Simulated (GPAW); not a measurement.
# BN in line between two Ti chains: transmission at several levels, part 2 of 2

Aim: T(E), conductance and thermopower of BN in line between two Ti chains, and what cheaper settings cost in accuracy.

GPAW 26.7.0; GPAW LCAO, PAW setups; Landauer transmission from Green's functions with principal layers (ASE), zero bias.

So far, transmission at the Fermi level (one spin): step 2 (double-zeta polarised basis, PBE, GPAW) 1.52; step 3 (basis szp(dzp), PBE, GPAW) 1.52; step 4 (basis sz(dzp), PBE, GPAW) 1.53; step 5 (revPBE) 1.50.

### Step 9. Potential alignment off, SCF mesh 1×1×6

Without the shift, lead and junction are matched by their Fermi levels alone. The SCF mesh sets the Fermi level of the repeated cell.

Input file run.py:

```python
import json
import numpy as np
from ase import Atoms
from ase.transport.calculators import TransportCalculator
from gpaw import GPAW, FermiDirac
from gpaw.lcao.tools import get_lcao_hamiltonian
from scipy.linalg import eigh

# The junction with lead layers at both ends, along the third cell vector
device = Atoms(
    ['Ti', 'Ti', 'Ti', 'Ti', 'Ti', 'Ti', 'Ti', 'B', 'N', 'Ti', 'Ti', 'Ti', 'Ti', 'Ti', 'Ti', 'Ti'],
    positions=[
        [4.50000, 4.50000, 1.15000],
        [4.50000, 4.50000, 3.45000],
        [4.50000, 4.50000, 5.75000],
        [4.50000, 4.50000, 8.05000],
        [4.50000, 4.50000, 10.35000],
        [4.50000, 4.50000, 12.65000],
        [4.50000, 4.50000, 14.95000],
        [4.50000, 4.50000, 16.83000],
        [4.50000, 4.50000, 18.11000],
        [4.50000, 4.50000, 19.78500],
        [4.50000, 4.50000, 22.08500],
        [4.50000, 4.50000, 24.38500],
        [4.50000, 4.50000, 26.68500],
        [4.50000, 4.50000, 28.98500],
        [4.50000, 4.50000, 31.28500],
        [4.50000, 4.50000, 33.58500]],
    cell=[[9.0, 0.0, 0.0], [0.0, 9.0, 0.0], [0.0, 0.0, 34.735]],
    pbc=True)

# One principal layer of the lead: the first 5 atoms of the device
lead = Atoms(
    ['Ti', 'Ti', 'Ti', 'Ti', 'Ti'],
    positions=[
        [4.50000, 4.50000, 1.15000],
        [4.50000, 4.50000, 3.45000],
        [4.50000, 4.50000, 5.75000],
        [4.50000, 4.50000, 8.05000],
        [4.50000, 4.50000, 10.35000]],
    cell=[[9.0, 0.0, 0.0], [0.0, 9.0, 0.0], [0.0, 0.0, 11.5]],
    pbc=True)

settings = dict(mode='lcao', basis='dzp', xc='PBE', h=0.18,
                occupations=FermiDirac(0.1), maxiter=250,
                mixer=dict(beta=0.1, nmaxold=8, weight=100.0),
                convergence=dict(density=0.0001))
energies = np.arange(-3, 3 + 1e-9, 0.075)
eta = 0.0001
n1, n2 = 1, 1
# k and -k transmit alike, so half of the mesh across the current serves
mesh = [(i, j) for i in range(n1) for j in range(n2) if (i, j) <= (-i % n1, -j % n2)]
weights = np.array([1 if (i, j) == (-i % n1, -j % n2) else 2 for i, j in mesh]) / (n1 * n2)

# [... helper functions left out ...]
fermi_lead = ground_state(lead, (1, 1, 10), 'lead.txt')
fermi_device = ground_state(device, (1, 1, 6), 'device.txt')
# [... loop over the mesh left out, but for ...]
        # Lead and device are aligned by their Fermi levels alone
        shift = 0.0
# [...]
kT = 8.617333e-5 * 300
bias = [0.1, 0.2, 0.5, 1.0, 1.5, 2.0]
# [... integrals and printing left out ...]
```

Started as:

```console
> OMP_NUM_THREADS=1 OPENBLAS_NUM_THREADS=1 python run.py
```

Elapsed: 13 min, on 1 thread of Arm Neoverse N1, shared host; peak memory 2 GiB.

Numbers from this step:

| Property | Result |
| --- | --- |
| conductance | 1.518 G₀ |
| largest coupling past the next principal layer | 1.94e-7 eV |
| largest misfit of the first principal layer | 0.07733 eV |
| shift that aligns the lead | 0 eV |
| transmission at the Fermi level (one spin) | 1.525 |

One spin. The transmission, zone mean by energy, zero at the Fermi level:

```csv
energy (eV),"transmission, zone mean"
-3.00,4.0e-6
-2.77,4.8e-6
-2.55,0.0123
-2.40,0.0205
-2.17,0.0252
-1.95,0.0276
-1.73,0.0273
-1.57,0.0246
-1.35,0.0457
-1.12,0.849
-0.90,1.21
-0.75,1.23
-0.53,1.15
-0.30,1.32
-0.07,1.52
0.00,1.53
0.07,1.50
0.30,1.42
0.53,1.42
0.75,1.09
0.90,0.0528
1.12,0.0574
1.35,0.0620
1.57,0.0634
1.73,0.0622
1.95,0.0583
2.17,0.0542
2.40,0.0509
2.55,0.0478
2.77,0.0336
3.00,0.257
```

Not self-consistent under bias; the bias window is split evenly. The current through one cell, from the zero-bias transmission by bias:

```csv
bias (V),"current through one cell, from the zero-bias transmission (μA)"
0.100,11.7
0.200,23.4
0.500,57.2
1.000,109
1.500,157
2.000,188
```

Transmission of the three most open eigenchannels against energy, zero at the Fermi level:

```csv
energy (eV),channel 1,channel 2,channel 3
-3.00,4.0e-6,0,0
-2.85,4.4e-6,0,0
-2.70,6.3e-6,5.4e-10,0
-2.55,0.0123,4.3e-6,0
-2.33,0.0226,4.4e-6,0
-2.17,0.0252,4.7e-6,0
-2.02,0.0270,4.9e-6,0
-1.88,0.0279,5.3e-6,0
-1.73,0.0273,5.6e-6,0
-1.57,0.0246,6.0e-6,0
-1.35,0.0168,0.0145,0.0145
-1.20,0.343,0.343,0.0102
-1.05,0.487,0.487,0.00266
-0.90,0.594,0.594,0.0180
-0.75,0.604,0.604,0.0225
-0.60,0.562,0.562,0.0295
-0.38,0.599,0.599,0.0394
-0.23,0.682,0.682,0.0451
-0.07,0.734,0.734,0.0495
0.00,0.736,0.736,0.0508
0.07,0.725,0.725,0.0514
0.23,0.692,0.692,0.0508
0.38,0.682,0.682,0.0488
0.60,0.665,0.665,0.0462
0.75,0.520,0.520,0.0459
0.90,0.0471,0.00552,6.1e-5
1.05,0.0495,0.00614,4.8e-5
1.20,0.0524,0.00667,3.4e-5
1.35,0.0549,0.00706,4.0e-5
1.57,0.0560,0.00737,5.4e-5
1.73,0.0547,0.00739,6.8e-5
1.88,0.0524,0.00722,8.9e-5
2.02,0.0499,0.00688,1.2e-4
2.17,0.0476,0.00644,1.7e-4
2.33,0.0458,0.00604,2.6e-4
2.55,0.0423,0.00485,7.1e-4
2.70,0.0370,0.00107,0.00107
2.85,0.0358,0.00655,5.1e-10
3.00,0.218,0.0392,0
```

The conductance, 1.52 G₀, lies 0.3 % above that of the dzp run.

### Step 10. What came out

```json
{"conductance": "1.51 G₀", "transmission at the Fermi level, mean of the spins": "1.52"}
```

In words: In the dzp basis the junction conducts 1.51 G₀ at 300 K, with T = 1.52 a spin at the Fermi level; the sz basis reaches that conductance within 10 %. At the Fermi level the three most open eigenchannels pass 0.73, 0.73 and 0.051. Measured against the first run (dzp), the nearest curve is that of dzp-revPBE (r.m.s. 0.026) and the farthest that of sz (0.29). Over the compared runs wall time goes from 268 s (sz) to 626 s (dzp-revPBE), on a shared host. The geometry was built from estimated bond lengths and not relaxed, so the numbers describe this model structure. The run had no spin polarisation, so a magnetic state, which chains and small molecules with open shells often have, wasn't tested. An evenly spaced straight chain is an idealisation: free chains tend to dimerise, zigzag or, where a band edge lies near the Fermi level, turn magnetic. The currents use the zero-bias T(E) throughout, which holds only while the bias is small against the distance to the nearest feature. The thermopower isn't quoted: it samples T(E) farther from the Fermi level than the conductance does, and the energy grid wasn't tested for it.

[Logs are printed without paths, hosts, clocks, repeated set-up lines and the standing remarks that a program may print on its own settings, such as how far it seeks lower states.]

[Hosts, paths, dates, database ids (printed as entryN), source tags and the programs' standing remarks are cut or masked in the printed files.]
